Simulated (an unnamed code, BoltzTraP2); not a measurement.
## CdPbO2 (invented, alpha-NaFeO2 type): deformation potentials from strained cells

Aim: how do the band edges of CdPbO2 (invented, alpha-NaFeO2 type) move and split under small strains? The cell was relaxed beforehand at this level; its volume lies 0.3 % under that of the starting entry.

Calculated with the unnamed code; DFT PBEsol, scalar-relativistic, plane waves, PAW.

## (1) The structure

Symmetry: R-3m, No. 166, trigonal system. Conventional cell: a = 3.486 Å, b = 3.486 Å, c = 17.127 Å, α = 90.00°, β = 90.00°, γ = 120.00°. Cd has 6 O at 2.37 Å nearest. Pb has 6 O at 2.57 Å nearest. Nearest to O lie 3 Cd at 2.37 Å and 3 Pb at 2.57 Å. Farther neighbours and most contacts between anions are not listed.

## (2) Tighter thresholds

The runs that follow take small differences, which need a base closer to rest than an ordinary relaxation gives.

The input, input.yaml:

```yaml
crystal:
  lattice:
    - [1.7429007506, 1.0062640507, 5.7091069385]
    - [-1.7429007506, 1.0062640507, 5.7091069385]
    - [0.0, -2.0125286018, 5.7091068503]
  atoms:
    - { symbol: Cd, position: [1.0, 0.0, 0.0] }
    - { symbol: Pb, position: [0.5, 0.5, 0.5] }
    - { symbol: O, position: [0.2597695373, 0.2597695373, 0.2597695373] }
    - { symbol: O, position: [0.7402304627, 0.7402304627, 0.7402304627] }
kpoints:
  mp_grid: { grid: [12, 12, 12] }
hamiltonian:
  xc: pbesol
scf:
  occupations: { method: gaussian, width: 0.01 }
output:
  forces: true
  stress: true
  eigenvalues: true
relax:
  adjacent_minimum: "off"
  f_tol: 0.001
  max_steps: 60
  cell: { stress_tol: 0.01 }
```

Run with:

```bash
$ dft run input.yaml --threads 2 --pin off --max-ram 5120MiB --backend cpu --events-out ev --progress --plain --runs-dir out
```

Numbers of over 12 decimals in the logs are rounded to 6 here.

The program printed:

```text
[...]
cell:  # Å, volume = 60.0721 Å³
    - [1.742972, 1.006305, 5.708227]
    - [-1.742972, 1.006305, 5.708227]
    - [0, -2.012611, 5.708226]
  atoms:
    - { symbol: Cd, position: [1.000000, 0.0, 0.0] }
    - { symbol: Pb, position: [0.500000, 0.500000, 0.5] }
    - { symbol: O, position: [0.259743, 0.259743, 0.259743] }
    - { symbol: O, position: [0.740257, 0.740257, 0.740257] }
[key lines of the parts left out:]
SCF converged after 8 iterations
Free energy (F): -21059.452827 eV
Fermi energy:    11.869148 eV
P = ⅓ Tr σ = -0.0039 GPa (-0.039 kbar)
```

It took 9.4 s on 2 threads of AMD EPYC 9R45, shared host; peak memory 0.62 GiB.

Little changed from the start: no atom moved by 0.005 Å and no cell edge by 0.1 %.

This step gave:

```
free energy                         : -21059.4528 eV
pressure                            : -0.003915 GPa
energy per atom                     : -5264.8632 eV
volume per atom                     : 15.02 Å³
VBM k                               : 0, 0.25, -0.25
CBM k                               : -0.5, -0.5, -0.5
gap on the ground-state mesh        : 0.1723 eV
direct gap on the ground-state mesh : 0.6636 eV
```

## (3) Curvature at the band edges

Central differences along 13 directions give the curvature at each extremum. Two step lengths are used, which the caption names.

The input, input.yaml:

```yaml
crystal:
  lattice:
    - [1.7429723495, 1.0063053884, 5.7082265207]
    - [-1.7429723495, 1.0063053884, 5.7082265207]
    - [0.0, -2.0126112771, 5.7082264325]
  atoms:
    - { symbol: Cd, position: [1.0, 0.0, 0.0] }
    - { symbol: Pb, position: [0.5, 0.5, 0.5] }
    - { symbol: O, position: [0.2597428841, 0.2597428841, 0.2597428841] }
    - { symbol: O, position: [0.7402571159, 0.7402571159, 0.7402571159] }
kpoints:
  mp_grid: { grid: [12, 12, 12] }
hamiltonian:
  xc: pbesol
scf:
  occupations: { method: gaussian, width: 0.01 }
  n_extra_bands: 10
output:
  eigenvalues: true
  eigenstates:
    kpoints:
      - [-0.5, -0.5, -0.5]
      - [-0.497780779, -0.502219221, -0.5]
      - [-0.498718732, -0.498718732, -0.502562536]
      - [-0.49273206, -0.49273206, -0.49273206]
      - [-0.49752478, -0.500663233, -0.501811987]
      - [-0.499336767, -0.50247522, -0.498188013]
      - [-0.493291564, -0.496430017, -0.494860791]
      - [-0.503569983, -0.506708436, -0.505139209]
      [... 204 more points cut here ...]
checkpoint:
  read: start.run
  write: ck
  compress: false
  write_wavefunctions: false
  write_every: 100000
```

The program printed:

```text
Warning: checkpoint.read: basis.xc_grid differs: saved 2, current 1 (points along each axis for each point of the dense box; where the key is left out runs that use forces, runs that use the stress, dielectric runs by a finite field, finite-displacement phonons, runs of phonons.displacement_patterns under a GGA or a meta-GGA, phonons by method: dfpt, dielectric runs by the response, runs on support functions, runs on [...]
[...]
--- Band table (eV; the first three rows and the last of 189) ---
  k-point 0: bands = [... 19 lower, 9.6215, 9.6215, 10.5739, 10.5739, 13.4069, 15.7413, 18.8852, 18.8852, ... 6 higher]
  k-point 1: bands = [... 19 lower, 9.6125, 10.0107, 10.2349, 10.5093, 13.7618, 15.5835, 18.4005, 18.8659, ... 6 higher]
  k-point 2: bands = [... 19 lower, 9.5784, 9.6238, 10.3438, 10.7728, 14.5075, 15.1240, 17.5919, 18.7617, ... 6 higher]
  k-point 188: bands = [... 19 lower, 9.8302, 10.3411, 10.3411, 11.2912, 11.9548, 18.2155, 19.0548, 19.4983, ... 6 higher]
[key lines of the parts left out:]
SCF converged after 6 iterations
Free energy (F): -21059.452839 eV
Fermi energy:    11.869153 eV
```

It took 4.5 s on 2 threads; peak memory 0.59 GiB; 8.6 s of CPU time.

Numbers from this step:

| Property | Result |
| --- | --- |
| gap | 0.1534 eV |
| least direct gap at the extrema | 0.6636 eV |

Principal masses from central differences at 0.008 and 0.03 1/Å; none where several bands meet, where no mass tensor could be fitted or where the gap at the point is too small for a parabola. Band extrema:

| band | point | k1 | k2 | k3 | valleys in the zone | degeneracy | E - E_VBM (eV) | direct gap there (eV) | m1 (m_e) | m2 (m_e) | m3 (m_e) | DOS mass of one valley (m_e) | conductivity mass (m_e) | non-parabolicity (1/eV) |
| --- | --- | --- | --- | --- | --- | --- | --- | --- | --- | --- | --- | --- | --- | --- |
| conduction | T | -0.5 | -0.5 | -0.5 | 1 | 1 | 0.1534 | 0.6636 | 0.11 | 0.226 | 0.226 | 0.178 | 0.168 | 0.8 |
| conduction | F | 0 | -0.5 | -0.5 | 3 | 1 | 0.9073 | 2.142 | 0.234 | 0.268 | 1.59 | 0.464 | 0.348 | - |
| valence | Γ-S_0 0.67 | 0 | 0.2318 | -0.2318 | 6 | 1 | 0 | 2.197 | 0.344 | 0.828 | 1.27 | 0.711 | 0.611 | - |
| valence | (0.37,0.37,0.56) | 0.3742 | 0.3742 | -0.4412 | 6 | 1 | -0.1377 | 1.859 | 0.33 | 1.25 | 3.67 | 1.15 | 0.731 | - |

The refined gap is 0.153 eV, 19 meV under the value on the ground-state mesh, which misses an extremum. Spin–orbit coupling is left out, and with these heavy atoms it can move the edges and change the masses.

## (4) Strained cell: uniform, +0.5 %

Uniform scaling of the cell gives the volume potentials and the stiffness against it.

The cell differs from the one that the last finished run ended in (a 6.053 → 6.083 Å, b 6.053 → 6.083 Å, c 6.053 → 6.083 Å).

The input, input.yaml:

```yaml
crystal:
  lattice:
    - [1.7516872112, 1.0113369153, 5.7367676533]
    - [-1.7516872112, 1.0113369153, 5.7367676533]
    - [0.0, -2.0226743335, 5.7367675647]
  atoms:
    - { symbol: Cd, position: [1.0, 0.0, 0.0] }
    - { symbol: Pb, position: [0.5, 0.5, 0.5] }
    - { symbol: O, position: [0.2597428841, 0.2597428841, 0.2597428841] }
    - { symbol: O, position: [0.7402571159, 0.7402571159, 0.7402571159] }
kpoints:
  mp_grid: { grid: [9, 9, 9] }
hamiltonian:
  xc: pbesol
scf:
  occupations: { method: gaussian, width: 0.01 }
  n_extra_bands: 7
output:
  forces: true
  stress: true
  eigenvalues: true
  eigenstates:
    kpoints:
      - [0.5, 0.5, 0.5]
      - [0.0, -0.231831925, 0.231831925]
      - [-0.231831925, 0.0, 0.231831925]
      - [-0.231831925, 0.231831925, 0.0]
  write_potential: true
  volumetric_format: npy
relax:
  adjacent_minimum: "off"
  f_tol: 0.002
  max_steps: 30
```

The program printed:

```text
[...]
--- Relaxed structure (3 steps of the walk, 3 accepted, 0 SCFs on fresh bases) ---
  F+E_penalty+E_count = -21059.44782943 eV   max|allowed force component| = 1.254e-5 eV/Å
  atoms:
    - { symbol: Cd, position: [1.0, 0.0, -5.551115123125783e-17] }
    - { symbol: Pb, position: [0.5, 0.5, 0.500000] }
    - { symbol: O, position: [0.259646, 0.259646, 0.259646] }
    - { symbol: O, position: [0.740354, 0.740354, 0.740354] }
[key lines of the parts left out:]
SCF converged after 6 iterations
Free energy (F): -21059.447829 eV
Fermi energy:    11.642669 eV
P = ⅓ Tr σ = -1.7305 GPa (-17.305 kbar)
```

It took 3.9 s on 2 threads; peak memory 0.51 GiB.

Hardly anything moved in the relaxation; the energy changed by under 0.2 meV an atom.

From the run's Fermi level; bands 1 to 23 are filled. Levels at the listed points:

| k1 | k2 | k3 | band 21 (eV) | band 22 (eV) | band 23 (eV) | band 24 (eV) | band 25 (eV) | band 26 (eV) |
| --- | --- | --- | --- | --- | --- | --- | --- | --- |
| 0.5 | 0.5 | 0.5 | -1.549 | -1.549 | -0.6173 | 0.0268 | 6.273 | 7.042 |
| 0 | -0.2318 | 0.2318 | -3.12 | -1.509 | -0.1319 | 2.073 | 4.381 | 5.019 |
| -0.2318 | 0 | 0.2318 | -3.12 | -1.509 | -0.1319 | 2.073 | 4.381 | 5.019 |
| -0.2318 | 0.2318 | 0 | -3.12 | -1.509 | -0.1319 | 2.073 | 4.381 | 5.019 |

The pressure is -1.73 GPa.

## (5) Strained cell: uniform, -0.5 %

The opposite sign, so that central differences cancel the even orders.

The cell differs from the one that the last finished run ended in (a 6.083 → 6.022 Å, b 6.083 → 6.022 Å, c 6.083 → 6.022 Å).

Changes to input.yaml since step 4:

```diff
@@ -2,5 +2,5 @@
   lattice:
-    - [1.7516872112, 1.0113369153, 5.7367676533]
-    - [-1.7516872112, 1.0113369153, 5.7367676533]
-    - [0.0, -2.0226743335, 5.7367675647]
+    - [1.7342574877, 1.0012738614, 5.6796853881]
+    - [-1.7342574877, 1.0012738614, 5.6796853881]
+    - [0.0, -2.0025482207, 5.6796853003]
   atoms:
```

The program printed:

```text
[...]
Crystal: 4 atoms, lattice volume = 59.176 Å³
Basis set: ecut = 420 eV, 1141 PW (Γ), FFT grids on a1−a2, a2, −a2+a3, exchange–correlation on 48×90×48 points (8 copies of the dense FFT grid, shifted against one another)
Bands: 30, of which v1, the nominal top of the filled ones, is band 23 counted from 1 (22 counted from 0)
Symmetry: 12 space group operations
[...]
--- Relaxed structure (3 steps of the walk, 3 accepted, 0 SCFs on fresh bases) ---
  F+E_penalty+E_count = -21059.44764628 eV   max|allowed force component| = 1.012e-5 eV/Å
  atoms:
    - { symbol: Cd, position: [1.0, 5.551115123125783e-17, 5.551115123125783e-17] }
    - { symbol: Pb, position: [0.5, 0.5, 0.5] }
    - { symbol: O, position: [0.259841, 0.259841, 0.259841] }
    - { symbol: O, position: [0.740159, 0.740159, 0.740159] }
[key lines of the parts left out:]
SCF converged after 6 iterations
Free energy (F): -21059.447646 eV
Fermi energy:    12.224107 eV
P = ⅓ Tr σ = 1.8602 GPa (18.602 kbar)
```

Run time: 3.8 s. Hardware: 2 threads; peak memory 0.5 GiB.

Hardly anything moved in the relaxation; the energy changed by under 0.2 meV an atom.

From the run's Fermi level; bands 1 to 23 are filled. Levels at the listed points:

| k1 | k2 | k3 | band 21 (eV) | band 22 (eV) | band 23 (eV) | band 24 (eV) | band 25 (eV) | band 26 (eV) |
| --- | --- | --- | --- | --- | --- | --- | --- | --- |
| 0.5 | 0.5 | 0.5 | -1.63 | -1.63 | -0.6615 | 0.0225 | 6.296 | 7.207 |
| 0 | -0.2318 | 0.2318 | -3.28 | -1.592 | -0.125 | 2.063 | 4.397 | 5.09 |
| -0.2318 | 0 | 0.2318 | -3.28 | -1.592 | -0.125 | 2.063 | 4.397 | 5.09 |
| -0.2318 | 0.2318 | 0 | -3.28 | -1.592 | -0.125 | 2.063 | 4.397 | 5.09 |

The pressure is 1.86 GPa.

## (6) Strained cell: along x, +0.5 %

A stretch along x gives the potentials and stresses for that axis.

Changes to input.yaml since step 5:

```diff
@@ -2,5 +2,5 @@
   lattice:
-    - [1.7342574877, 1.0012738614, 5.6796853881]
-    - [-1.7342574877, 1.0012738614, 5.6796853881]
-    - [0.0, -2.0025482207, 5.6796853003]
+    - [1.7516872112, 1.0063053884, 5.7082265207]
+    - [-1.7516872112, 1.0063053884, 5.7082265207]
+    - [0.0, -2.0126112771, 5.7082264325]
   atoms:
```

The program printed:

```text
[...]
Crystal: 4 atoms, lattice volume = 60.372 Å³
Basis set: ecut = 420 eV, 1179 PW (Γ), FFT grids on a1−a2, a2, −a2+a3, exchange–correlation on 48×90×48 points (8 copies of the dense FFT grid, shifted against one another)
Bands: 30, of which v1, the nominal top of the filled ones, is band 23 counted from 1 (22 counted from 0)
Symmetry: 4 space group operations
[...]
--- Relaxed structure (4 steps of the walk, 4 accepted, 0 SCFs on fresh bases) ---
  F+E_penalty+E_count = -21059.45201398 eV   max|allowed force component| = 5.785e-5 eV/Å
  atoms:
    - { symbol: Cd, position: [1.0, 0.0, 0.0] }
    - { symbol: Pb, position: [0.5, 0.5, 0.5] }
    - { symbol: O, position: [0.259170, 0.259170, 0.260835] }
    - { symbol: O, position: [0.740830, 0.740830, 0.739165] }
[key lines of the parts left out:]
SCF converged after 6 iterations
Free energy (F): -21059.452014 eV
Fermi energy:    11.838157 eV
P = ⅓ Tr σ = -0.5901 GPa (-5.901 kbar)
```

It took 11 s on 2 threads; peak memory 0.64 GiB; 21 s of CPU time.

No atom moved by 0.005 Å in the relaxation.

From the run's Fermi level; bands 1 to 23 are filled. Levels at the listed points:

| k1 | k2 | k3 | band 21 (eV) | band 22 (eV) | band 23 (eV) | band 24 (eV) | band 25 (eV) | band 26 (eV) |
| --- | --- | --- | --- | --- | --- | --- | --- | --- |
| 0.5 | 0.5 | 0.5 | -1.595 | -1.572 | -0.632 | 0.0194 | 6.286 | 7.111 |
| 0 | -0.2318 | 0.2318 | -3.172 | -1.538 | -0.1372 | 2.061 | 4.399 | 5.029 |
| -0.2318 | 0 | 0.2318 | -3.172 | -1.538 | -0.1372 | 2.061 | 4.399 | 5.029 |
| -0.2318 | 0.2318 | 0 | -3.191 | -1.545 | -0.1233 | 2.096 | 4.368 | 5.033 |

## (7) Strained cell: along x, -0.5 %

The opposite sign, so that central differences cancel the even orders.

Changes to input.yaml since step 6:

```diff
@@ -2,4 +2,4 @@
   lattice:
-    - [1.7516872112, 1.0063053884, 5.7082265207]
-    - [-1.7516872112, 1.0063053884, 5.7082265207]
+    - [1.7342574877, 1.0063053884, 5.7082265207]
+    - [-1.7342574877, 1.0063053884, 5.7082265207]
     - [0.0, -2.0126112771, 5.7082264325]
```

The program printed:

```text
[...]
Crystal: 4 atoms, lattice volume = 59.772 Å³
Basis set: ecut = 420 eV, 1151 PW (Γ), FFT grids on a1−a2, a2, −a2+a3, exchange–correlation on 48×90×48 points (8 copies of the dense FFT grid, shifted against one another)
Bands: 30, of which v1, the nominal top of the filled ones, is band 23 counted from 1 (22 counted from 0)
Symmetry: 4 space group operations
[...]
--- Relaxed structure (4 steps of the walk, 4 accepted, 0 SCFs on fresh bases) ---
  F+E_penalty+E_count = -21059.45200011 eV   max|allowed force component| = 1.903e-5 eV/Å
  atoms:
    - { symbol: Cd, position: [1.0, -5.551115123125783e-17, 0.0] }
    - { symbol: Pb, position: [0.5, 0.5, 0.5] }
    - { symbol: O, position: [0.260288, 0.260288, 0.258705] }
    - { symbol: O, position: [0.739712, 0.739712, 0.741295] }
[key lines of the parts left out:]
SCF converged after 6 iterations
Free energy (F): -21059.452000 eV
Fermi energy:    12.029625 eV
P = ⅓ Tr σ = 0.6027 GPa (6.027 kbar)
```

Elapsed: 11 s, on 2 threads; peak memory 0.62 GiB.

Hardly anything moved in the relaxation; the energy changed by under 0.2 meV an atom.

From the run's Fermi level; bands 1 to 23 are filled. Levels at the listed points:

| k1 | k2 | k3 | band 21 (eV) | band 22 (eV) | band 23 (eV) | band 24 (eV) | band 25 (eV) | band 26 (eV) |
| --- | --- | --- | --- | --- | --- | --- | --- | --- |
| 0.5 | 0.5 | 0.5 | -1.612 | -1.589 | -0.653 | 0.0236 | 6.278 | 7.129 |
| 0 | -0.2318 | 0.2318 | -3.233 | -1.569 | -0.1268 | 2.07 | 4.374 | 5.074 |
| -0.2318 | 0 | 0.2318 | -3.233 | -1.569 | -0.1268 | 2.07 | 4.374 | 5.074 |
| -0.2318 | 0.2318 | 0 | -3.215 | -1.562 | -0.1406 | 2.034 | 4.405 | 5.072 |

## (8) Strained cell: along z, +0.5 %

A stretch along z gives the potentials and stresses for that axis.

The cell differs from the one that the last finished run ended in (a 6.050 → 6.080 Å, b 6.050 → 6.080 Å, c 6.053 → 6.080 Å).

Changes to input.yaml since step 7:

```diff
@@ -2,5 +2,5 @@
   lattice:
-    - [1.7342574877, 1.0063053884, 5.7082265207]
-    - [-1.7342574877, 1.0063053884, 5.7082265207]
-    - [0.0, -2.0126112771, 5.7082264325]
+    - [1.7429723495, 1.0063053884, 5.7367676533]
+    - [-1.7429723495, 1.0063053884, 5.7367676533]
+    - [0.0, -2.0126112771, 5.7367675647]
   atoms:
```

The program printed:

```text
[...]
Crystal: 4 atoms, lattice volume = 60.372 Å³
Basis set: ecut = 420 eV, 1195 PW (Γ), FFT grids on a1−a2, a2, −a2+a3, exchange–correlation on 48×90×48 points (8 copies of the dense FFT grid, shifted against one another)
Bands: 30, of which v1, the nominal top of the filled ones, is band 23 counted from 1 (22 counted from 0)
Symmetry: 12 space group operations
[...]
--- Relaxed structure (3 steps of the walk, 3 accepted, 0 SCFs on fresh bases) ---
  F+E_penalty+E_count = -21059.45200838 eV   max|allowed force component| = 9.079e-6 eV/Å
  atoms:
    - { symbol: Cd, position: [1.0, 5.551115123125783e-17, 5.551115123125783e-17] }
    - { symbol: Pb, position: [0.500000, 0.500000, 0.500000] }
    - { symbol: O, position: [0.259683, 0.259683, 0.259683] }
    - { symbol: O, position: [0.740317, 0.740317, 0.740317] }
[key lines of the parts left out:]
SCF converged after 7 iterations
Free energy (F): -21059.452008 eV
Fermi energy:    11.833416 eV
P = ⅓ Tr σ = -0.5975 GPa (-5.975 kbar)
```

Wall time 4.3 s (2 threads); peak memory 0.47 GiB.

(Part 1 of 2 ends here.)

[Launcher and loader lines and one remark on files are left out of these logs.]

[Logs are printed without paths, hosts, clocks, repeated set-up lines and the standing remarks that a program may print on its own settings, such as how far it seeks lower states.]

[Hosts, paths, dates, database ids (printed as entryN), source tags and the programs' standing remarks are cut or masked in the printed files.]
